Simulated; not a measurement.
**I on Au(111): change of the work function**

How does I on the fcc site change the work function of Au(111) as the layer fills?

Main program and level: unnamed code; plane-wave DFT, PBE, built-in PAW.

### 1. The starting structure

The cell holds 4 atoms: 4 Au. Its edges and angles: a = 2.885 Å, b = 2.885 Å, c = 25.067 Å, α = 90.0°, β = 90.0°, γ = 60.0°. Vacuum lies along c.

### 2. The clean slab

The bare slab comes first, as the zero from which every change is counted. The two lowest layers are held at bulk places and the upper ones relax. The dipole correction removes the false field that a one-sided slab makes across the periodic vacuum, so each face gets a flat vacuum level of its own.

Contents of input.yaml:

```yaml
crystal:
  lattice:
    - [2.8849956672, 0.0, 0.0]
    - [1.4424978336, 2.4984795376, 0.0]
    - [0.0, 0.0, 25.0667672949]
  atoms:
    - { symbol: Au, position: [0.0, 0.0, 0.3590411118] }
    - { symbol: Au, position: [0.3333333333, 0.3333333333, 0.4530137039] }
    - { symbol: Au, position: [0.6666666667, 0.6666666667, 0.5469862961] }
    - { symbol: Au, position: [0.0, 0.0, 0.6409588882] }
kpoints:
  mp_grid: { grid: [12, 12, 1] }
hamiltonian:
  xc: pbe
scf:
  occupations: { method: fermi_dirac, width: 0.1 }
  convergence: { dr2_threshold: 1.0e-08 }
efield:
  axis: 3
  dipole_correction: true
  ramp_position: 0.97
  ramp_width: 0.06
relax:
  f_tol: 0.02
  max_steps: 60
  constraints: [{ sites: [0, 1] }]
output:
  write_potential: true
  write_density: true
  volumetric_format: npy
```

Launch:

```
> dft run input.yaml --threads 4 --pin off --max-ram 6144MiB --backend cpu --events-out ev --progress --plain --runs-dir out
```

Numbers of over 12 decimals in the logs are rounded to 6 here.

The log of the run:

```text
Engine: dft, aarch64-unknown-linux-gnu
Pseudopotentials: kind: paw
Pseudopotential: Au, paw, valence charge 19, recommended cutoff 420 eV (normal), Au.paw
Functional definition: PBE
  parameter kappa = 0.804
  parameter beta = 0.066725
  exchange = pbe_x(kappa = kappa, mu = beta*pi^2/3)
  correlation = pbe_c(beta = beta)
Crystal: 4 atoms, lattice volume = 180.684 Å³
Basis set: ecut = 420 eV, 3551 PW (Γ), exchange–correlation on 40×40×360 points (8 copies of the dense FFT grid, shifted against one another)
Bands: 46, of which v1, the nominal top of the filled ones, is band 38 counted from 1 (37 counted from 0)
Symmetry: 6 space group operations
k-points: 19 of 144 (time reversal used)
Non-local potential: Au, projectors of the file, l = 0: 3, l = 1: 2, l = 2: 2, l = 3: 1
PAW form: soft (Blöchl's): semilocal exchange-correlation on the pseudo side does not see the compensation charge
PAW one-centre angular grid: Au, 590 points (default); XC on 64 Gauss nodes
Initial density: superposition of atomic densities (neutral atoms: chi_scale 0, normalization atom), corrected by the library's trained network
Initial wavefunctions: pseudopotential atomic-orbital guess
Functional: x = pbe(κ = 0.804, μ = 0.219515), c = pbe(β = 0.066725)
SCF iter   1: F=—  HF=-52596.643584 eV  |F-HF|=—  |Δ(HF+E_count)|=         —  Δρ=2.65e-3  dr2=1.90e-1  ethr=1.77e-3  p=0.000 e·Å  D=2.37e-14 V/Å  ΔV_dip=-0.00 eV  dr2_dipole=3.36e-8  V_vac-E_F(+/−)=4.66/4.66 eV  ⟨swp⟩=8.5  Hψ=3805  notcnv=0  defer=13
efield: sawtooth ramp at fractional position 0.9700 (set: `efield.ramp_position`, or a place that a band, a saddle search or an elastic batch's reference lends), width 0.0600; the density the first Hamiltonian is built on has a dipole p = 0.000 e·Å; the dipole correction subtracts the counter field D = 2.37e-14 V/Å, which shifts the + side's vacuum level by -0.00 eV against the − side's; the planar-averaged density in the ramp window peaks in size at 8.1e-6 e/Å³
preconditioner: auto → LDOS  [metal: Δε(μ)=0.172 eV  Ē_g=9.110 eV  σ=0.100 eV  W_gap=0.38  n_scr=18 (ndim 8)  ℏωp=18.3 eV  f_vac=0.579  D(μ)=1.84/eV (n_scr^D=10)  β→1.0]
SCF iter   2: F=—  HF=-52596.644384 eV  |F-HF|=—  |Δ(HF+E_count)|=   8.00e-4  Δρ=2.54e-3  dr2=2.99e-2  ethr=2.50e-4  p=-0.000 e·Å  D=-4.26e-5 V/Å  ΔV_dip=0.00 eV  dr2_dipole=1.07e-8  V_vac-E_F(+/−)=5.15/5.15 eV  ⟨swp⟩=2.2  Hψ=1469  notcnv=0  defer=30
SCF iter   3: F=—  HF=-52596.638979 eV  |F-HF|=—  |Δ(HF+E_count)|=   5.40e-3  Δρ=5.04e-4  dr2=1.80e-3  ethr=3.94e-5  p=-0.000 e·Å  D=-1.46e-5 V/Å  ΔV_dip=0.00 eV  dr2_dipole=1.41e-8  V_vac-E_F(+/−)=5.06/5.05 eV  ⟨swp⟩=2.0  Hψ=1309  notcnv=0  defer=30
SCF iter   4: F=—  HF=-52596.638909 eV  |F-HF|=—  |Δ(HF+E_count)|=   6.97e-5  Δρ=2.39e-4  dr2=4.64e-4  ethr=2.37e-6  p=-0.000 e·Å  D=-5.97e-6 V/Å  ΔV_dip=0.00 eV  dr2_dipole=7.06e-11  V_vac-E_F(+/−)=5.08/5.08 eV  ⟨swp⟩=2.3  Hψ=1444  notcnv=0  defer=30
SCF iter   5: F=—  HF=-52596.638859 eV  |F-HF|=—  |Δ(HF+E_count)|=   5.07e-5  Δρ=6.27e-5  dr2=1.28e-5  ethr=6.10e-7  p=-0.000 e·Å  D=-2.83e-6 V/Å  ΔV_dip=0.00 eV  dr2_dipole=2.71e-11  V_vac-E_F(+/−)=5.09/5.09 eV  ⟨swp⟩=2.1  Hψ=1264  notcnv=0  defer=30
SCF iter   6: F=—  HF=-52596.638839 eV  |F-HF|=—  |Δ(HF+E_count)|=   2.00e-5  Δρ=1.93e-5  dr2=5.65e-7  ethr=1.68e-8  p=-0.000 e·Å  D=-1.46e-6 V/Å  ΔV_dip=0.00 eV  dr2_dipole=6.15e-11  V_vac-E_F(+/−)=5.09/5.09 eV  ⟨swp⟩=3.1  Hψ=1629  notcnv=0  defer=30
SCF iter   7: F=—  HF=-52596.638889 eV  |F-HF|=—  |Δ(HF+E_count)|=   5.02e-5  Δρ=6.30e-6  dr2=5.33e-8  ethr=7.43e-10  p=-0.000 e·Å  D=-6.57e-7 V/Å  ΔV_dip=0.00 eV  dr2_dipole=1.61e-11  V_vac-E_F(+/−)=5.09/5.09 eV  ⟨swp⟩=2.0  Hψ=1292  notcnv=0  defer=30
SCF iter   8: F=-52596.638889 eV  HF=-52596.638889 eV  |F-HF|=8.66e-9  |Δ(HF+E_count)|=   2.57e-7  Δρ=1.33e-6  dr2=2.76e-9  ethr=1.32e-11  p=-0.000 e·Å  D=-9.20e-8 V/Å  ΔV_dip=0.00 eV  dr2_dipole=5.08e-13  V_vac-E_F(+/−)=5.09/5.09 eV  ⟨swp⟩=10.6  Hψ=6254  notcnv=0
SCF 1 converged in 8 iterations: F = -52596.638889 eV  dr2 = 2.76e-9
  greatest PAW one-centre occupation: 1.000 electrons in one spin orbital (limit 2), on the Au atom at site 0 (counted from 0), in its partial waves of l = 0
relax step   1: F+E_penalty+E_count = -52596.63888925 eV  Δ(F+E_penalty+E_count) = +0.000e0 eV  max|allowed force component| = 4.529e-1 eV/Å  Δτ_max = 0.0000 Å  (8 SCF iters, accepted)
Initial density: handed on by an earlier stage of this run
Initial wavefunctions: those handed on with the density
iter 1 solved again at ethr=6.60e-5 eV; its pass at ethr=3.10e-3 eV (dr2=5.02e-2 eV) is discarded
SCF iter   1: F=—  HF=-52596.690385 eV  |F-HF|=—  |Δ(HF+E_count)|=         —  Δρ=5.26e-3  dr2=5.37e-2  ethr=6.60e-5  p=0.000 e·Å  D=2.10e-6 V/Å  ΔV_dip=-0.00 eV  dr2_dipole=6.16e-4  V_vac-E_F(+/−)=5.11/5.11 eV  ⟨swp⟩=2.0  Hψ=3735  notcnv=0  defer=19
efield: sawtooth ramp at fractional position 0.9700 (set: `efield.ramp_position`, or a place that a band, a saddle search or an elastic batch's reference lends), width 0.0600; the density the first Hamiltonian is built on has a dipole p = 0.000 e·Å; the dipole correction subtracts the counter field D = 2.10e-6 V/Å, which shifts the + side's vacuum level by -0.00 eV against the − side's; the planar-averaged density in the ramp window peaks in size at 1.2e-5 e/Å³
preconditioner: auto → LDOS  [metal: Δε(μ)=0.042 eV  Ē_g=9.104 eV  σ=0.100 eV  W_gap=0.10  n_scr=18 (ndim 8)  ℏωp=18.3 eV  f_vac=0.572  D(μ)=2.06/eV (n_scr^D=10)  β→1.0]
SCF iter   2: F=—  HF=-52596.694783 eV  |F-HF|=—  |Δ(HF+E_count)|=   4.40e-3  Δρ=3.93e-3  dr2=9.20e-2  ethr=6.60e-5  p=0.004 e·Å  D=3.99e-3 V/Å  ΔV_dip=-0.10 eV  dr2_dipole=1.25e-2  V_vac-E_F(+/−)=4.99/5.09 eV  ⟨swp⟩=2.4  Hψ=1486  notcnv=0  defer=19
SCF iter   3: F=—  HF=-52596.676923 eV  |F-HF|=—  |Δ(HF+E_count)|=   1.79e-2  Δρ=6.43e-4  dr2=3.08e-3  ethr=6.60e-5  p=-0.002 e·Å  D=-1.74e-3 V/Å  ΔV_dip=0.04 eV  dr2_dipole=9.43e-4  V_vac-E_F(+/−)=5.14/5.10 eV  ⟨swp⟩=2.1  Hψ=1442  notcnv=0  defer=19
SCF iter   4: F=—  HF=-52596.676895 eV  |F-HF|=—  |Δ(HF+E_count)|=   2.77e-5  Δρ=3.74e-4  dr2=7.20e-4  ethr=4.05e-6  p=-0.002 e·Å  D=-2.42e-3 V/Å  ΔV_dip=0.06 eV  dr2_dipole=5.96e-5  V_vac-E_F(+/−)=5.15/5.09 eV  ⟨swp⟩=2.1  Hψ=1311  notcnv=0  defer=22
SCF iter   5: F=—  HF=-52596.676747 eV  |F-HF|=—  |Δ(HF+E_count)|=   1.48e-4  Δρ=7.00e-5  dr2=3.56e-5  ethr=9.47e-7  p=-0.003 e·Å  D=-3.00e-3 V/Å  ΔV_dip=0.08 eV  dr2_dipole=5.36e-6  V_vac-E_F(+/−)=5.17/5.09 eV  ⟨swp⟩=2.1  Hψ=1300  notcnv=0  defer=22
[...]
efield: sawtooth ramp at fractional position 0.9700 (set: `efield.ramp_position`, or a place that a band, a saddle search or an elastic batch's reference lends), width 0.0600; the density the first Hamiltonian is built on has a dipole p = -0.003 e·Å; the dipole correction subtracts the counter field D = -2.99e-3 V/Å, which shifts the + side's vacuum level by +0.08 eV against the − side's; the planar-averaged density in the ramp window peaks in size at 1.1e-5 e/Å³
preconditioner: auto → LDOS  [metal: Δε(μ)=0.030 eV  Ē_g=9.090 eV  σ=0.100 eV  W_gap=0.07  n_scr=18 (ndim 8)  ℏωp=18.3 eV  f_vac=0.571  D(μ)=2.08/eV (n_scr^D=10)  β→1.0]
SCF iter   2: F=—  HF=-52596.680202 eV  |F-HF|=—  |Δ(HF+E_count)|=   4.92e-5  Δρ=1.03e-3  dr2=4.91e-3  ethr=7.51e-6  p=-0.001 e·Å  D=-1.07e-3 V/Å  ΔV_dip=0.03 eV  dr2_dipole=1.07e-3  V_vac-E_F(+/−)=5.12/5.09 eV  ⟨swp⟩=2.3  Hψ=1669  notcnv=0  defer=32
SCF iter   3: F=—  HF=-52596.679210 eV  |F-HF|=—  |Δ(HF+E_count)|=   9.93e-4  Δρ=1.75e-4  dr2=8.20e-5  ethr=6.46e-6  p=-0.003 e·Å  D=-2.60e-3 V/Å  ΔV_dip=0.07 eV  dr2_dipole=9.63e-6  V_vac-E_F(+/−)=5.16/5.09 eV  ⟨swp⟩=2.0  Hψ=1319  notcnv=0  defer=32
SCF iter   4: F=—  HF=-52596.679208 eV  |F-HF|=—  |Δ(HF+E_count)|=   1.73e-6  Δρ=6.40e-5  dr2=1.93e-5  ethr=1.08e-7  p=-0.003 e·Å  D=-2.59e-3 V/Å  ΔV_dip=0.06 eV  dr2_dipole=7.14e-6  V_vac-E_F(+/−)=5.15/5.09 eV  ⟨swp⟩=3.1  Hψ=1610  notcnv=0  defer=32
SCF iter   5: F=—  HF=-52596.679204 eV  |F-HF|=—  |Δ(HF+E_count)|=   3.76e-6  Δρ=3.22e-5  dr2=5.79e-6  ethr=2.54e-8  p=-0.003 e·Å  D=-2.71e-3 V/Å  ΔV_dip=0.07 eV  dr2_dipole=1.92e-6  V_vac-E_F(+/−)=5.16/5.09 eV  ⟨swp⟩=2.3  Hψ=1097  notcnv=0  defer=32
SCF iter   6: F=—  HF=-52596.679242 eV  |F-HF|=—  |Δ(HF+E_count)|=   3.76e-5  Δρ=7.79e-6  dr2=3.31e-7  ethr=7.61e-9  p=-0.003 e·Å  D=-2.76e-3 V/Å  ΔV_dip=0.07 eV  dr2_dipole=1.30e-7  V_vac-E_F(+/−)=5.16/5.09 eV  ⟨swp⟩=2.6  Hψ=1366  notcnv=0  defer=32
SCF iter   7: F=-52596.679242 eV  HF=-52596.679242 eV  |F-HF|=2.74e-8  |Δ(HF+E_count)|=   1.19e-9  Δρ=2.02e-6  dr2=8.84e-9  ethr=1.32e-11  p=-0.003 e·Å  D=-2.78e-3 V/Å  ΔV_dip=0.07 eV  dr2_dipole=7.29e-10  V_vac-E_F(+/−)=5.16/5.09 eV  ⟨swp⟩=9.0  Hψ=6701  notcnv=0
SCF 3 converged in 7 iterations: F = -52596.679242 eV  dr2 = 8.84e-9
relax step   3: F+E_penalty+E_count = -52596.67924179 eV  Δ(F+E_penalty+E_count) = -2.442e-3 eV  max|allowed force component| = 3.338e-2 eV/Å  Δτ_max = 0.0445 Å  (7 SCF iters, accepted)
SCF iter   1: F=—  HF=-52596.679314 eV  |F-HF|=—  |Δ(HF+E_count)|=         —  Δρ=2.15e-4  dr2=1.30e-4  ethr=1.62e-6  p=-0.003 e·Å  D=-2.78e-3 V/Å  ΔV_dip=0.07 eV  dr2_dipole=2.24e-5  V_vac-E_F(+/−)=5.16/5.09 eV  ⟨swp⟩=3.0  Hψ=1833  notcnv=0  defer=33
efield: sawtooth ramp at fractional position 0.9700 (set: `efield.ramp_position`, or a place that a band, a saddle search or an elastic batch's reference lends), width 0.0600; the density the first Hamiltonian is built on has a dipole p = -0.003 e·Å; the dipole correction subtracts the counter field D = -2.78e-3 V/Å, which shifts the + side's vacuum level by +0.07 eV against the − side's; the planar-averaged density in the ramp window peaks in size at 1.2e-5 e/Å³
preconditioner: auto → LDOS  [metal: Δε(μ)=0.025 eV  Ē_g=9.092 eV  σ=0.100 eV  W_gap=0.06  n_scr=18 (ndim 8)  ℏωp=18.3 eV  f_vac=0.571  D(μ)=2.08/eV (n_scr^D=10)  β→1.0]
SCF iter   2: F=—  HF=-52596.679308 eV  |F-HF|=—  |Δ(HF+E_count)|=   5.60e-6  Δρ=1.39e-4  dr2=8.08e-5  ethr=1.71e-7  p=-0.003 e·Å  D=-3.01e-3 V/Å  ΔV_dip=0.08 eV  dr2_dipole=1.10e-5  V_vac-E_F(+/−)=5.17/5.09 eV  ⟨swp⟩=2.6  Hψ=1757  notcnv=0  defer=33
SCF iter   3: F=—  HF=-52596.679289 eV  |F-HF|=—  |Δ(HF+E_count)|=   1.93e-5  Δρ=2.59e-5  dr2=1.41e-6  ethr=1.06e-7  p=-0.003 e·Å  D=-2.83e-3 V/Å  ΔV_dip=0.07 eV  dr2_dipole=1.28e-7  V_vac-E_F(+/−)=5.16/5.09 eV  ⟨swp⟩=2.0  Hψ=1266  notcnv=0  defer=33
SCF iter   4: F=—  HF=-52596.679345 eV  |F-HF|=—  |Δ(HF+E_count)|=   5.59e-5  Δρ=7.47e-6  dr2=1.30e-7  ethr=1.86e-9  p=-0.003 e·Å  D=-2.85e-3 V/Å  ΔV_dip=0.07 eV  dr2_dipole=3.26e-9  V_vac-E_F(+/−)=5.16/5.09 eV  ⟨swp⟩=2.8  Hψ=1607  notcnv=0  defer=33
SCF iter   5: F=-52596.679345 eV  HF=-52596.679345 eV  |F-HF|=1.65e-8  |Δ(HF+E_count)|=   1.93e-9  Δρ=1.59e-6  dr2=5.86e-9  ethr=1.32e-11  p=-0.003 e·Å  D=-2.84e-3 V/Å  ΔV_dip=0.07 eV  dr2_dipole=1.52e-10  V_vac-E_F(+/−)=5.16/5.09 eV  ⟨swp⟩=8.5  Hψ=6506  notcnv=0
SCF 4 converged in 5 iterations: F = -52596.679345 eV  dr2 = 5.86e-9
relax step   4: F+E_penalty+E_count = -52596.67934504 eV  Δ(F+E_penalty+E_count) = -1.032e-4 eV  max|allowed force component| = 3.323e-4 eV/Å  Δτ_max = 0.0072 Å  (5 SCF iters, accepted)
NSCF: frozen V_eff on 19 k-points
the band table was solved once a step of the walk had ended and its energy, with any forces and stress, was formed, with the checks that follow a solve (4847 applications of the Hamiltonian). They found nothing against the state; the energy, forces and stress were not computed again (output.eigenvalues in the input reference)
WARN: The input density's exchange-correlation potential varies sharply where the density is thin. Do not read a vacuum level from v_tot or v_xc, or from such a field of the output density. On a cell that repeats whose density bears no net charge and no dipole along the vacuum's axis use v_es (v_loc + v_h of the components); under efield.dipole_correction with no amplitude use v_es + v_field, which holds any external [...]
SCF converged after 5 iterations
Free energy (F): -52596.679345 eV
Harris-Foulkes:  -52596.679345 eV  (|F-HF|=1.65e-8)
Internal energy: -52596.616976 eV  (E = F + TS)
E sigma→0 (E₀):  -52596.648161 eV
Entropy (-TS):   -0.062369 eV (-15.592 meV/atom)
Fermi energy:    4.576791 eV
Dipole field:    D = -0.002861 V/Å  (p = -0.002857 e·Å, saw-weighted, corrected)
Work function:   Φ+ = 5.1611 eV   Φ− = 5.0894 eV
Levels:          The Fermi level and band energies are counted from a zero that moves with the ramp; work functions are not
--- Per-component energies (eV) ---
  E_band       = -2028.269011
  E_kinetic    = 2417.174751
  E_local      = -123812.546977  (includes V_loc(G=0)·N_el)
  E_nonlocal   = 297.482364
  E_hartree    = 60807.442107
  E_xc         = -909.996381
  E_vxc        = -1098.008811  (∫ρ·V_xc dr)
  E_paw        = -38827.364876  (= ΣΔE_a)
  E_vpaw       = -1447.265215  (= ΣTr[D̂ρ^β])
  E_aug_tail   = 0.005791  (compensation charges beyond the density's cutoff)
  E_efield     = 0.000004  (sawtooth field / dipole correction)
  E_vefield    = 0.016683  (∫n·V_field dr)
  E_ewald      = 47431.186242
  E_smearing   = -0.062369  (= −TS)
  E_closure    = 0.000000  (closes the sum)
  Σ components = -52596.679345   (vs F -52596.679345, Δ=0.00e0)
--- Forces (eV/Å), atoms counted from 1 ---
  atom   1  Au    -0.00000000     0.00000000    -0.46100372
  atom   2  Au     0.00000000    -0.00000000     0.46099678
  atom   3  Au     0.00000000    -0.00000000    -0.00028478
  atom   4  Au     0.00000000    -0.00000000     0.00033228
  max |Σ_I F_I| component: 4.06e-5 eV/Å
--- Band table (eV; the first three rows and the last of 19) ---
  k-point 0: bands = [... 34 lower, 1.7691, 2.2535, 2.2535, 2.5120, 2.5120, 3.2454, 4.5875, 8.8871, ... 4 higher]
  k-point 1: bands = [... 34 lower, 1.7913, 1.9875, 2.2470, 2.3346, 2.5176, 3.6533, 5.1813, 8.9999, ... 4 higher]
  k-point 2: bands = [... 34 lower, 1.7371, 1.7451, 2.2250, 2.5297, 2.6213, 4.3338, 6.3960, 9.3547, ... 4 higher]
  k-point 18: bands = [... 34 lower, 2.3516, 2.3787, 7.4935, 7.5162, 7.5524, 8.1112, 9.4211, 9.4522, ... 4 higher]
--- Relaxed structure (4 steps of the walk, 4 accepted, 0 SCFs on fresh bases) ---
  F+E_penalty+E_count = -52596.67934504 eV   max|allowed force component| = 3.323e-4 eV/Å
  atoms:
    - { symbol: Au, position: [0.0, 0.0, 0.359041] }
    - { symbol: Au, position: [0.333333, 0.333333, 0.453014] }
    - { symbol: Au, position: [0.666667, 0.666667, 0.550234] }
    - { symbol: Au, position: [1.4451656389014542e-17, 0, 0.649948] }
```

Run time: 12 s. Hardware: 4 threads of Arm Neoverse V2, shared host; peak memory 0.55 GiB; 46 s of CPU time.

Step by step:

| step | energy less that of the first step (eV) | largest force component (eV/Å) |
| --- | --- | --- |
| 1 | 0.0000 | 0.4529 |
| 2 | -0.0379 | 0.1601 |
| 3 | -0.0404 | 0.0334 |
| 4 | -0.0405 | 0.0003 |

The run keeps the 6 symmetry operations that it works with, so distortions that break them were not tested.

The atoms that moved most (Å):

| atom | dx | dy | dz | length |
| --- | --- | --- | --- | --- |
| Au4 | 0.000 | 0.000 | 0.225 | 0.225 |
| Au3 | 0.000 | 0.000 | 0.081 | 0.081 |

Final coordinates:

```xyz
4
Lattice="2.8850 0.0000 0.0000 1.4425 2.4985 0.0000 0.0000 0.0000 25.0668" Properties=species:S:1:pos:R:3
Au    0.0000    0.0000    9.0000
Au    1.4425    0.8328   11.3556
Au    2.8850    1.6657   13.7926
Au    0.0000    0.0000   16.2921
```

Numbers from this step:

```yaml
energy_at_zero_smearing: -52596.6482 eV
work_function_upper_face: 5.161 eV
work_function_lower_face: 5.089 eV
dipole_along_the_normal: -0.002857 e·Å
step_between_the_vacuum_levels: 0.07172 eV
```

Running mean over 2.356 Å of the planar mean; the ramp of the sawtooth is left out. The electron's electrostatic potential energy less the Fermi level by z:

| z (Å) | electron's electrostatic potential energy less the Fermi level (eV) |
| --- | --- |
| 3.5 | 5.09 |
| 4.0 | 5.09 |
| 4.5 | 5.09 |
| 5.0 | 5.09 |
| 5.5 | 5.07 |
| 6.0 | 5.03 |
| 6.5 | 4.84 |
| 7.0 | 4.02 |
| 7.5 | 1.06 |
| 8.0 | -3.47 |
| 8.5 | -7.10 |
| 9.0 | -8.30 |
| 9.5 | -8.57 |
| 10.0 | -8.66 |
| 10.5 | -8.70 |
| 11.0 | -8.73 |
| 11.5 | -8.66 |
| 12.0 | -8.28 |
| 12.5 | -8.00 |
| 13.0 | -8.13 |
| 13.5 | -8.52 |
| 14.0 | -8.47 |
| 14.5 | -7.78 |
| 15.0 | -7.31 |
| 15.5 | -7.54 |
| 16.0 | -8.13 |
| 16.5 | -7.87 |
| 17.0 | -5.77 |
| 17.5 | -1.46 |
| 18.0 | 2.69 |
| 18.5 | 4.60 |
| 19.0 | 5.02 |
| 19.5 | 5.13 |
| 20.0 | 5.15 |
| 20.5 | 5.16 |
| 21.0 | 5.16 |
| 21.5 | 5.16 |
| 22.0 | 5.16 |

The relaxation took 4 steps and lowered the energy by 0.040 eV; the largest force on the free atoms ends at 3.3e-4 eV/Å.

The work function of the upper face is 5.16 eV.

(Part 1 of 3 ends here.)

[Logs are printed without paths, hosts, clocks, repeated set-up lines and the standing remarks that a program may print on its own settings, such as how far it seeks lower states.]

[Hosts, paths, dates, database ids (printed as entryN), source tags and the programs' standing remarks are cut or masked in the printed files.]

[Maps of the electrostatic potential energy from the program leave out the sawtooth potential of an applied field or a dipole correction, so their vacuum need not be flat; planar profiles and work functions include it.]
